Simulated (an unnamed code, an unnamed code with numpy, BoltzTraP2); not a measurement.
## RbAgBr2 (invented, alpha-NaFeO2 type): |S| of electrons against n = N_ionised, fitted and tested on a withheld row

System: RbAgBr2 (invented, alpha-NaFeO2 type), 1 Rb, 1 Ag and 2 Br in the cell, space group R-3m. Cell as run: a = 7.451, b = 7.451, c = 7.451 Å, angles 33.4, 33.4, 33.4°, 4 atoms. From the study “What limits the mobility in RbAgBr2 (invented, alpha-NaFeO2 type)”.

Method: DFT LDA, scalar-relativistic, plane waves, PAW (unnamed code). Settings shared by all rows: cutoff 420 eV. The relaxation-time mobilities include in-scattering, computed again from the inputs after a first pass without it. The continuum model cannot tell whether a carrier traps itself on a few atoms, as holes do in many halides and oxides. Two models stand side by side: the polaron model dresses the carrier and counts polar modes alone, while the relaxation-time model keeps the bare mass and adds acoustic and impurity scattering, so their mobilities need not agree. Hellwarth's formula also reads low where kT is well under the phonon energy, by about 3kT/2ħω. These are closed-form models on parabolic, isotropic bands, good for trends.

Parabolic valleys; elastic rates added, polar scattering with in-scattering (Rode's ladder).

The table, with one value held back:

```
n = N_ionised (cm⁻³)  |S| of electrons (μV/K)
            1.000e15                      933
            1.000e16                      736
            1.000e17                        ?
            1.000e18                      352
            1.000e19                      169
            1.000e20                       50
```

Q: What |S| of electrons should the row at n = N_ionised = 1.000e17 cm⁻³ hold? Fit a suitable law to the other rows.

**Law.** For a non-degenerate semiconductor the Seebeck coefficient moves by (k/e) ln 10 = 198 μV/K for each decade of carriers, a straight line in log10 n. Only rows with |S| over 200 μV/K (a picked bound, near the onset of degeneracy) and past any maximum of |S| are used. In symbols, S = c0 + c1 log10 n, with |S| of electrons in μV/K.

**Fit.** Least squares on 3 rows: the means are 16.3333 for log10 n and 673.667 for the value; the sums about the means are Sxx = 4.66667 and Sxy = -902.667. So c1 = Sxy/Sxx = -193.43 and c0 = 673.667 − c1 × 16.3333 = 3833.

```
n = N_ionised (cm⁻³)  log10 n  computed    fit  computed − fit
            1.000e15       15       933  931.5             1.5
            1.000e16       16       736  738.1            -2.1
            1.000e18       18       352  351.3             0.7
```

The slope is -193 μV/K a decade, 97 % of the non-degenerate 198.

**Prediction.** At n = N_ionised = 1.000e17 cm⁻³, log10 n = 17, so the law predicts 544.7 μV/K. The computed value is 542 μV/K, 2.7 below the prediction (0.5 % of it). The row lies between fitted rows, so this is an interpolation.

Wall times in the study that this comes from, which may hold more runs than are used here (LDA, RbAgBr2, 4 atoms), all on 2 threads of AMD EPYC 9R45 (Zen 5), shared host:

| program | run | k-mesh | cutoff | dense mesh | runs | wall time |
| --- | --- | --- | --- | --- | --- | --- |
| unnamed code | SCF | 6×6×6 | 420 eV | – | 3 | 1.1 to 3.9 s each |
| unnamed code | cell relaxation | 6×6×6 | 420 eV | – | 1 | 6.6 s |
| unnamed code | cell relaxation | 9×9×9 | 420 eV | – | 2 | 6.3 to 8 s each |
| unnamed code | SCF | 9×9×9 | 420 eV | – | 1 | 1.9 s |
| unnamed code | SCF, dense-mesh levels and bands, from a saved state | 9×9×9 | 420 eV | 18×18×18 | 1 | 12 s |
| unnamed code | SCF and states at listed k-points, from a saved state | 9×9×9 | 420 eV | – | 1 | 4.6 s |
| BoltzTraP2 | BoltzTraP2 interpolation and integration | – | – | 18×18×18 | 1 | 3 s |
| unnamed code | relaxation of atoms and states at listed k-points | 6×6×6 | 420 eV | – | 6 | 2.1 to 5.9 s each |
| unnamed code | DFPT phonons | 9×9×9 | 420 eV | – | 1 | 3 min |

[Launcher and loader lines and one remark on files are left out of these logs.]

[Logs are printed without paths, hosts, clocks, repeated set-up lines and the standing remarks that a program may print on its own settings, such as how far it seeks lower states.]

[Hosts, paths, dates, database ids (printed as entryN), source tags and the programs' standing remarks are cut or masked in the printed files.]
